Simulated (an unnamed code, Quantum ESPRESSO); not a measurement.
# honeycomb AlP, layer by layer, part 2 of 8

Aim: screening, gap and ionisation potential of honeycomb AlP against the number of layers.

Quantum ESPRESSO 7.5; plane-wave DFT, PBE, GBRV ultrasoft pseudopotentials; geometry by the unnamed code with PAW datasets.

So far: The structure; Relaxation with the unnamed code, 1 layer.

### 3. Ground state, 1 layer: no field

The zero-field run is the reference. tefield and dipfield are on already, so that all runs share k-points and boundary.

Level of this step: plane-wave DFT, PBE, GBRV ultrasoft pseudopotentials (Quantum ESPRESSO 7.5).

n1.f0.in

```
&control
  prefix = 'n1.f0'
  outdir = './out'
  pseudo_dir = './pseudo'
  calculation = 'scf'
  tprnfor = .true.
  tefield = .true.
  dipfield = .true.
/
&system
  ibrav = 0
  nat = 2
  ntyp = 2
  ecutwfc = 40
  ecutrho = 200
  occupations = 'smearing'
  smearing = 'fd'
  degauss = 0.004
  edir = 3
  emaxpos = 0.97
  eopreg = 0.04
  eamp = 0.0
  nbnd = 8
/
&electrons
  conv_thr = 1e-09
  mixing_beta = 0.4
  electron_maxstep = 120
  mixing_mode = 'plain'
/
ATOMIC_SPECIES
  P   30.9738  p_pbe_v1.5.uspp.F.UPF
  Al  26.9815  al_pbe_v1.uspp.F.UPF
CELL_PARAMETERS angstrom
  3.94027883511312 -0.00000000000000 -0.00000000000000
  -1.97013941755656 3.41238156920212 0.00000000000000
  -0.00000000000000 0.00000000000000 17.30000000000000
ATOMIC_POSITIONS crystal
  P   0.666666666667 0.333333333333 0.499559265203
  Al  0.333333333333 0.666666666667 0.500440734797
K_POINTS automatic
  6 6 1 0 0 0
```

Command:

```bash
$ OMP_NUM_THREADS=1 mpirun -n 2 pw.x -nk 2 -in n1.f0.in > n1.f0.out
```

The program printed:

```text
Program PWSCF v.7.5 starts
[citation notice left out]

     Parallel version (MPI & OpenMP), running on       2 processor cores
     Number of MPI processes:                 2
     Threads/MPI process:                     1

     MPI processes distributed on     1 nodes
[...]
Current dimensions of program PWSCF are:
     Max number of different atomic species (ntypx) = 10
     Max number of k-points (npk) =  40000
     Max angular momentum in pseudopotentials (lmaxx) =  4
     Presently no symmetry can be used with electric field

     K-points division:     npool     =       2
     Subspace diagonalization in iterative solution of the eigenvalue problem:
     a serial algorithm will be used

     G-vector sticks info
     --------------------
     sticks:   dense  smooth     PW     G-vecs:    dense   smooth      PW
     Sum         757     595    199                74943    53441    9813

     Using Slab Decomposition

     bravais-lattice index     =            0
     lattice parameter (alat)  =       7.4460  a.u.
     unit-cell volume          =    1569.7383 (a.u.)^3
     number of atoms/cell      =            2
     number of atomic types    =            2
     number of electrons       =         8.00
     number of Kohn-Sham states=            8
     kinetic-energy cutoff     =      40.0000  Ry
     charge density cutoff     =     200.0000  Ry
     scf convergence threshold =      1.0E-09
     mixing beta               =       0.4000
     number of iterations used =            8  plain     mixing
     Exchange-correlation= SLA  PW   PBE  PBE
                           (   1   4   3   4   0   0   0)

     celldm(1)=   7.446048  celldm(2)=   0.000000  celldm(3)=   0.000000
     celldm(4)=   0.000000  celldm(5)=   0.000000  celldm(6)=   0.000000

     crystal axes: (cart. coord. in units of alat)
               a(1) = (   1.000000  -0.000000  -0.000000 )
               a(2) = (  -0.500000   0.866025   0.000000 )
               a(3) = (  -0.000000   0.000000   4.390552 )

     reciprocal axes: (cart. coord. in units 2 pi/alat)
               b(1) = (  1.000000  0.577350  0.000000 )
               b(2) = (  0.000000  1.154701  0.000000 )
               b(3) = (  0.000000  0.000000  0.227762 )

     PseudoPot. # 1 for P  read from file:
     ./pseudo/p_pbe_v1.5.uspp.F.UPF
     Pseudo is Ultrasoft + core correction, Zval =  5.0
     Generated by new atomic code, or converted to UPF format
     Using radial grid of  903 points,  6 beta functions with:
                l(1) =   0
                l(2) =   0
                l(3) =   1
                l(4) =   1
                l(5) =   2
                l(6) =   2
     Q(r) pseudized with  8 coefficients,  rinner =    1.300   1.300   1.300
                                                       1.300   1.300

     PseudoPot. # 2 for Al read from file:
     ./pseudo/al_pbe_v1.uspp.F.UPF
     Pseudo is Ultrasoft + core correction, Zval =  3.0
     Generated by new atomic code, or converted to UPF format
     Using radial grid of  893 points,  3 beta functions with:
                l(1) =   0
                l(2) =   1
                l(3) =   2
     Q(r) pseudized with  8 coefficients,  rinner =    0.900   0.900   0.900
                                                       0.900   0.900

     atomic species   valence    mass     pseudopotential
     P                 5.00    30.97380     P ( 1.00)
     Al                3.00    26.98150     Al( 1.00)

     No symmetry found

   Cartesian axes

     site n.     atom                  positions (alat units)
         1        P      tau(   1) = (   0.5000000   0.2886751   2.1933410  )
         2        Al     tau(   2) = (  -0.0000000   0.5773503   2.1972112  )

     number of k points=    20  Fermi-Dirac smearing, width (Ry)=  0.0040
                       cart. coord. in units 2pi/alat
        k(    1) = (   0.0000000   0.0000000   0.0000000), wk =   0.0555556
        k(    2) = (   0.0000000   0.1924501   0.0000000), wk =   0.1111111
        k(    3) = (   0.0000000   0.3849002   0.0000000), wk =   0.1111111
        k(    4) = (   0.0000000  -0.5773503   0.0000000), wk =   0.0555556
        k(    5) = (   0.1666667   0.0962250   0.0000000), wk =   0.1111111
        k(    6) = (   0.1666667   0.2886751   0.0000000), wk =   0.1111111
        k(    7) = (   0.1666667   0.4811252   0.0000000), wk =   0.1111111
        k(    8) = (   0.1666667  -0.4811252   0.0000000), wk =   0.1111111
        k(    9) = (   0.1666667  -0.2886751   0.0000000), wk =   0.1111111
        k(   10) = (   0.1666667  -0.0962250   0.0000000), wk =   0.1111111
[...]
k(   20) = (  -0.5000000  -0.8660254   0.0000000), wk =   0.0555556

     Dense  grid:    74943 G-vectors     FFT dimensions: (  36,  36, 150)

     Smooth grid:    53441 G-vectors     FFT dimensions: (  30,  30, 135)

     Initial potential from superposition of free atoms

     starting charge       7.9974, renormalised to       8.0000

     negative rho (up, down):  1.492E-04 0.000E+00

     Adding external electric field

     Computed dipole along edir(3) :
        Dipole                0.0000 Ry au,          0.0001 Debye
        Dipole field          0.0000 Ry au,

        Potential amp.       -0.0000 Ry
        Total length         31.3846 bohr

     Starting wfcs are    8 randomized atomic wfcs

     Self-consistent Calculation

     iteration #  1     ecut=    40.00 Ry     beta= 0.40
     Davidson diagonalization with overlap
     ethr =  1.00E-02,  avg # of iterations =  5.5

     negative rho (up, down):  1.598E-04 0.000E+00

     Adding external electric field

     Computed dipole along edir(3) :
        Dipole                0.0117 Ry au,          0.0297 Debye
        Dipole field          0.0001 Ry au,

        Potential amp.       -0.0059 Ry
        Total length         31.3846 bohr

     total energy              =     -22.22092300 Ry
     estimated scf accuracy    <       0.16331322 Ry

     iteration #  2     ecut=    40.00 Ry     beta= 0.40
[...]
negative rho (up, down):  1.794E-04 0.000E+00

[...]
Dipole                0.0008 Ry au,          0.0019 Debye
[...]
total energy              =     -22.23995351 Ry
     estimated scf accuracy    <       0.01377354 Ry

     iteration #  3     ecut=    40.00 Ry     beta= 0.40
[...]
negative rho (up, down):  2.081E-04 0.000E+00

[...]
Dipole                0.0141 Ry au,          0.0357 Debye
[...]
total energy              =     -22.24039051 Ry
     estimated scf accuracy    <       0.00316029 Ry

     iteration #  4     ecut=    40.00 Ry     beta= 0.40
[...]
negative rho (up, down):  2.135E-04 0.000E+00

[...]
Dipole                0.0052 Ry au,          0.0132 Debye
[...]
total energy              =     -22.24056569 Ry
     estimated scf accuracy    <       0.00008639 Ry

     iteration #  5     ecut=    40.00 Ry     beta= 0.40
[...]
c_bands:  1 eigenvalues not converged
[...]
negative rho (up, down):  2.177E-04 0.000E+00

[...]
Dipole                0.0054 Ry au,          0.0136 Debye
[...]
total energy              =     -22.24059311 Ry
     estimated scf accuracy    <       0.00002504 Ry

     iteration #  6     ecut=    40.00 Ry     beta= 0.40
[...]
negative rho (up, down):  2.200E-04 0.000E+00

[...]
Dipole                0.0057 Ry au,          0.0145 Debye
[...]
total energy              =     -22.24059998 Ry
     estimated scf accuracy    <       0.00000848 Ry

     iteration #  7     ecut=    40.00 Ry     beta= 0.40
[...]
negative rho (up, down):  2.215E-04 0.000E+00

[...]
Dipole                0.0057 Ry au,          0.0145 Debye
[...]
total energy              =     -22.24060196 Ry
     estimated scf accuracy    <       0.00000026 Ry

     iteration #  8     ecut=    40.00 Ry     beta= 0.40
[...]
negative rho (up, down):  2.224E-04 0.000E+00

[...]
Dipole                0.0056 Ry au,          0.0142 Debye
[...]
total energy              =     -22.24060240 Ry
     estimated scf accuracy    <       0.00000004 Ry

     iteration #  9     ecut=    40.00 Ry     beta= 0.40
[...]
negative rho (up, down):  2.239E-04 0.000E+00

[...]
Dipole                0.0057 Ry au,          0.0144 Debye
[...]
End of self-consistent calculation

          k = 0.0000 0.0000 0.0000 (  6719 PWs)   bands (ev):

   -14.1127  -5.4057  -4.4656  -4.4656  -1.2205   0.8760   1.0234   1.0234

          k = 0.0000 0.1925 0.0000 (  6735 PWs)   bands (ev):

   -13.8706  -5.9098  -5.1352  -4.7815  -0.4419   0.8412   1.6212   1.6550

          k = 0.0000 0.3849 0.0000 (  6709 PWs)   bands (ev):

   -13.2540  -7.8720  -5.2735  -4.4076  -0.9018   0.1360   1.8639   3.1072

          k = 0.0000-0.5774 0.0000 (  6660 PWs)   bands (ev):

   -12.8178  -8.7987  -5.4763  -3.8180  -1.1955  -0.9080   3.3062   3.7592

          k = 0.1667 0.0962 0.0000 (  6735 PWs)   bands (ev):

   -13.8706  -5.9098  -5.1352  -4.7815  -0.4419   0.8412   1.6212   1.6551

          k = 0.1667 0.2887 0.0000 (  6707 PWs)   bands (ev):

   -13.4343  -7.2455  -5.5509  -4.6294   0.4880   0.7223   0.9993   1.9205

[...]
the Fermi energy is    -2.3623 ev

!    total energy              =     -22.24060242 Ry
     estimated scf accuracy    <          6.3E-10 Ry
     smearing contrib. (-TS)   =      -0.00000000 Ry
     internal energy E=F+TS    =     -22.24060242 Ry

     The total energy is F=E-TS. E is the sum of the following terms:
     one-electron contribution =     -66.78274810 Ry
     hartree contribution      =      34.49349033 Ry
     xc contribution           =     -10.13010707 Ry
     ewald contribution        =      20.17876216 Ry
     electric field correction =       0.00000026 Ry

     convergence has been achieved in   9 iterations

     negative rho (up, down):  2.239E-04 0.000E+00

     Forces acting on atoms (cartesian axes, Ry/au):

     atom    1 type  1   force =     0.00000050    0.00000022    0.00009888
     atom    2 type  2   force =    -0.00000050   -0.00000022   -0.00009888

     Total force =     0.000140     Total SCF correction =     0.000014

[...]
=------------------------------------------------------------------------------=
   JOB DONE.
=------------------------------------------------------------------------------=
```

This step gave:

- free energy: -302.5988 eV
- Fermi energy: -2.362 eV
- dipole along the normal: 0.002998 e·Å
- valence top, on the run's zero: -3.511 eV
- conduction bottom, on the run's zero: -1.221 eV
- gap by band count: 2.291 eV

The run needed 9 iterations to bring the estimated error under 1e-09 Ry.

### 4. Electrostatic potential, 1 layer

The vacuum level is read from the electrostatic potential (plot_num = 11), averaged over planes.

n1.f0.pot.in

```
&inputpp
  prefix = 'n1.f0'
  outdir = './out'
  filplot = 'n1.f0.pot.dat'
  plot_num = 11
/
```

Command:

```bash
$ OMP_NUM_THREADS=1 mpirun -n 2 pp.x -in n1.f0.pot.in > n1.f0.pot.out
```

The program printed:

```text
[banner, memory and clock lines left out]
Program POST-PROC v.7.5 starts

          URL

     ./out/n1.f0.save/

     IMPORTANT: XC functional enforced from input :
     Exchange-correlation= PBE
                           (   1   4   3   4   0   0   0)
     Any further DFT definition will be discarded
     Please, verify this is what you really want

     negative rho (up, down):  2.239E-04 0.000E+00

     Adding external electric field

     Computed dipole along edir(3) :
        Dipole                0.0057 Ry au,          0.0144 Debye
        Dipole field          0.0000 Ry au,

        Potential amp.       -0.0028 Ry
        Total length         31.3846 bohr

     Calling punch_plot, plot_num =  11

     Adding external electric field

     Computed dipole along edir(3) :
        Dipole                0.0057 Ry au,          0.0144 Debye
        Dipole field          0.0000 Ry au,

        Potential amp.       -0.0028 Ry
        Total length         31.3846 bohr

     Writing data to file  n1.f0.pot.dat
     Message from routine chdens:
     namelist plot not found or invalid, exiting
```

Numbers from this step:

* slope of the potential above: 5.45e-5 eV/Å
* upper vacuum line continued to the top atoms, over the valence top: 5.327 eV
* slope of the potential below: -3.75e-5 eV/Å
* lower vacuum line continued to the bottom atoms, over the valence top: 5.368 eV
* vacuum level at the upper face over the valence top of the mesh: 5.328 eV
* vacuum level at the lower face over the valence top of the mesh: 5.368 eV

Electrostatic potential energy of an electron, with the sawtooth; zero at the highest filled level of the SCF mesh. Potential energy, planar mean against z:

| z (Å) | potential energy, planar mean (eV) |
| --- | --- |
| 0 | 5.36 |
| 1 | 5.37 |
| 2 | 5.37 |
| 3 | 5.37 |
| 4 | 5.37 |
| 5 | 5.37 |
| 6 | 5.32 |
| 7 | 4.68 |
| 8 | -3.78 |
| 9 | -11.0 |
| 10 | 3.79 |
| 11 | 5.22 |
| 12 | 5.32 |
| 13 | 5.33 |
| 14 | 5.33 |
| 15 | 5.33 |
| 16 | 5.33 |
| 17 | 5.34 |

### 5. Self-consistent run, 1 layer: field 0.1 V/Å

eamp is the field in Hartree atomic units (1 a.u. = 51.42 V/Å). With dipfield on, it is the field in the vacuum beside an isolated sheet. The run starts from the density of the one before.

n1.f1.in is the input of step 3 with these lines changed:

```diff
@@ -1,3 +1,3 @@
 &control
-  prefix = 'n1.f0'
+  prefix = 'n1.f1'
   outdir = './out'
@@ -21,3 +21,3 @@
   eopreg = 0.04
-  eamp = 0.0
+  eamp = 0.00194469
   nbnd = 8
@@ -29,2 +29,3 @@
   mixing_mode = 'plain'
+  startingpot = 'file'
 /
```

Command:

```bash
$ cp -r out/n1.f0.save out/n1.f1.save
$ OMP_NUM_THREADS=1 mpirun -n 2 pw.x -nk 2 -in n1.f1.in > n1.f1.out
```

The program printed:

```text
[banner, memory and clock lines left out]
Program PWSCF v.7.5 starts
[...]
number of electrons       =         8.00
     number of Kohn-Sham states=            8
     kinetic-energy cutoff     =      40.0000  Ry
     charge density cutoff     =     200.0000  Ry
[...]
number of k points=    20  Fermi-Dirac smearing, width (Ry)=  0.0040
[...]
Dense  grid:    74943 G-vectors     FFT dimensions: (  36,  36, 150)
[...]
The initial density is read from file :
[...]
negative rho (up, down):  2.239E-04 0.000E+00
[...]
Starting wfcs are    8 randomized atomic wfcs
[...]
negative rho (up, down):  2.236E-04 0.000E+00
[...]
estimated scf accuracy    <       0.00096435 Ry
[...]
negative rho (up, down):  2.238E-04 0.000E+00
[...]
estimated scf accuracy    <       0.00034276 Ry
[...]
negative rho (up, down):  2.238E-04 0.000E+00
[...]
estimated scf accuracy    <       0.00000386 Ry
[...]
negative rho (up, down):  2.238E-04 0.000E+00
[...]
estimated scf accuracy    <       0.00000686 Ry
[...]
negative rho (up, down):  2.239E-04 0.000E+00
[...]
estimated scf accuracy    <       0.00000096 Ry
[...]
negative rho (up, down):  2.238E-04 0.000E+00
[...]
estimated scf accuracy    <          2.8E-09 Ry
[...]
negative rho (up, down):  2.238E-04 0.000E+00
[...]
estimated scf accuracy    <          3.3E-09 Ry
[...]
negative rho (up, down):  2.238E-04 0.000E+00
[...]
estimated scf accuracy    <          1.5E-09 Ry
[...]
negative rho (up, down):  2.238E-04 0.000E+00
[...]
Computed dipole along edir(3) :
        Dipole                0.0484 Ry au,          0.1231 Debye
        Dipole field          0.0004 Ry au,
        E field amplitude [Ha a.u.]:  1.9447E-03
        Potential amp.        0.0977 Ry
        Total length         31.3846 bohr
[...]
the Fermi energy is    -2.3654 ev
!    total energy              =     -22.24070764 Ry
     estimated scf accuracy    <          5.1E-10 Ry
     smearing contrib. (-TS)   =      -0.00000000 Ry
     internal energy E=F+TS    =     -22.24070764 Ry
[...]
one-electron contribution =     -66.78257887 Ry
     hartree contribution      =      34.49337658 Ry
     xc contribution           =     -10.13009798 Ry
     ewald contribution        =      20.17876216 Ry
     electric field correction =      -0.00016953 Ry
     convergence has been achieved in   9 iterations
     negative rho (up, down):  2.238E-04 0.000E+00
[...]
Total force =     0.000934     Total SCF correction =     0.000053
[...]
```

Numbers from this step:

* free energy: -302.6002 eV
* Fermi energy: -2.365 eV
* dipole along the normal: 0.02563 e·Å
* valence top, on the run's zero: -3.498 eV
* conduction bottom, on the run's zero: -1.207 eV

### 6. Potential by pp.x, 1 layer

n1.f1.pot.in

```
&inputpp
  prefix = 'n1.f1'
  outdir = './out'
  filplot = 'n1.f1.pot.dat'
  plot_num = 11
/
```

Command:

```bash
$ OMP_NUM_THREADS=1 mpirun -n 2 pp.x -in n1.f1.pot.in > n1.f1.pot.out
```

This step gave:

| Quantity | Value |
| --- | --- |
| slope of the potential above | 0.1000 eV/Å |
| upper vacuum line continued to the top atoms, over the valence top | 5.177 eV |
| slope of the potential below | 0.09995 eV/Å |
| lower vacuum line continued to the bottom atoms, over the valence top | 5.520 eV |

The slope in the vacuum is 0.100 eV/Å for an applied 0.10 V/Å, as it should be.

(Continued in part 3 of 8.)

[Logs are printed without paths, hosts, clocks, repeated set-up lines and the standing remarks that a program may print on its own settings, such as how far it seeks lower states.]

[Hosts, paths, dates, database ids (printed as entryN), source tags and the programs' standing remarks are cut or masked in the printed files.]

[Maps of the electrostatic potential energy from the unnamed code leave out the sawtooth potential of an applied field or a dipole correction, so their vacuum need not be flat; planar profiles and work functions include it.]
